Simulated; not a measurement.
## BaZrSe3 (model cell, started as cubic perovskite with Zr in the octahedra), mode at q = (-0.5, -0.5, -0.5) of 69.2i cm⁻¹, pattern of space group no. 167: energy from the parent against largest atomic shift, fitted and tested on a withheld row

System: BaZrSe3 (model cell, started as cubic perovskite with Zr in the octahedra), mode at q = (-0.5, -0.5, -0.5) of 69.2i cm⁻¹, pattern of space group no. 167, 2 Ba, 2 Zr and 6 Se in the cell. Cell as run: a = 7.353, b = 7.353, c = 7.353 Å, angles 90.0, 60.0, 60.0°, 10 atoms. From the study “BaZrSe3 (model cell, started as cubic perovskite with Zr in the octahedra): following an unstable mode”.

Method: DFT PBEsol, scalar-relativistic, plane waves, PAW; PAW set soft_1. Settings shared by all rows: cutoff 420 eV. Each path keeps the symmetry of its pattern, so a lower phase may lie along a pattern not tried. Spin-orbit coupling is left out, which can matter for the heavy elements here. The starting cell was built on a prototype and not taken from a measurement, so the phase need not exist.

The table, with one value held back:

| largest atomic shift (Å) | energy from the parent (meV/atom) |
| --- | --- |
| 0 | 0.00 |
| 0.04 | -0.68 |
| 0.08 | ? |
| 0.14 | -7.87 |
| 0.22 | -17.53 |
| 0.32 | -30.53 |
| 0.45 | -40.30 |
| 0.6 | -22.32 |

Q: What energy from the parent should the row at largest atomic shift = 0.08 Å hold? Fit a suitable law to the other rows.

**Law.** Measured from the parent, where it is zero, the energy is expanded in even powers of the amplitude, as for a mode whose two signs are alike. In symbols, E = c2 u² + c4 u⁴ + c6 u⁶, with energy from the parent in meV/atom.

**Fit.** Least squares on 6 rows gives c2 = -415.488, c4 = 1184.68 and c6 = -563.402.

| largest atomic shift (Å) | computed | fit | computed − fit |
| --- | --- | --- | --- |
| 0.04 | -0.68 | -0.662 | -0.018 |
| 0.14 | -7.87 | -7.693 | -0.177 |
| 0.22 | -17.53 | -17.398 | -0.132 |
| 0.32 | -30.53 | -30.729 | 0.199 |
| 0.45 | -40.30 | -40.235 | -0.065 |
| 0.6 | -22.32 | -22.327 | 0.007 |

The quadratic term is negative, so the parent is unstable along this mode; the fit's minimum lies at u = 0.453 Å, 40.2 meV/atom down.

**Prediction.** At largest atomic shift = 0.08 Å the law predicts -2.611 meV/atom. The computed value is -2.69 meV/atom, 0.079 below the prediction. The row lies between fitted rows, so this is an interpolation. The miss is smaller than the rms residual of the fit, 0.124.

Wall times in the study that this comes from, which may hold more runs than are used here (PBEsol, BaZrSe3, cutoff 420 eV), all on 4 threads of Arm Neoverse V2, shared host:

| run | atoms | charge | k-mesh | q-mesh | runs | wall time |
| --- | --- | --- | --- | --- | --- | --- |
| SCF | 5 | 0 | 4×4×4 | – | 1 | 1.5 s |
| cell relaxation | 5 | 0 | 6×6×6 | – | 1 | 10 s |
| cell relaxation | 5 | 0 | 8×8×8 | – | 2 | 7.6 to 13 s each |
| DFPT phonons | 5 | 0 | 8×8×8 | – | 1 | 94 s |
| DFPT phonons | 5 | 0 | 8×8×8 | 2×2×2 | 1 | 8.2 min |
| SCF | 10 | 0 | 8×8×8 | – | 16 | 9.5 to 24 s each |
| SCF | 10 | +1 | 8×8×8 | – | 1 | 25 s |
| cell relaxation | 10 | 0 | 8×8×8 | – | 1 | 2.4 min |
| cell relaxation | 10 | 0 | 6×6×6 | – | 1 | 26 s |
| DFPT phonons | 10 | 0 | 6×6×6 | – | 1 | 26 min |

[Hosts, paths, dates, database ids (printed as entryN), source tags and the programs' standing remarks are cut or masked in the printed files.]
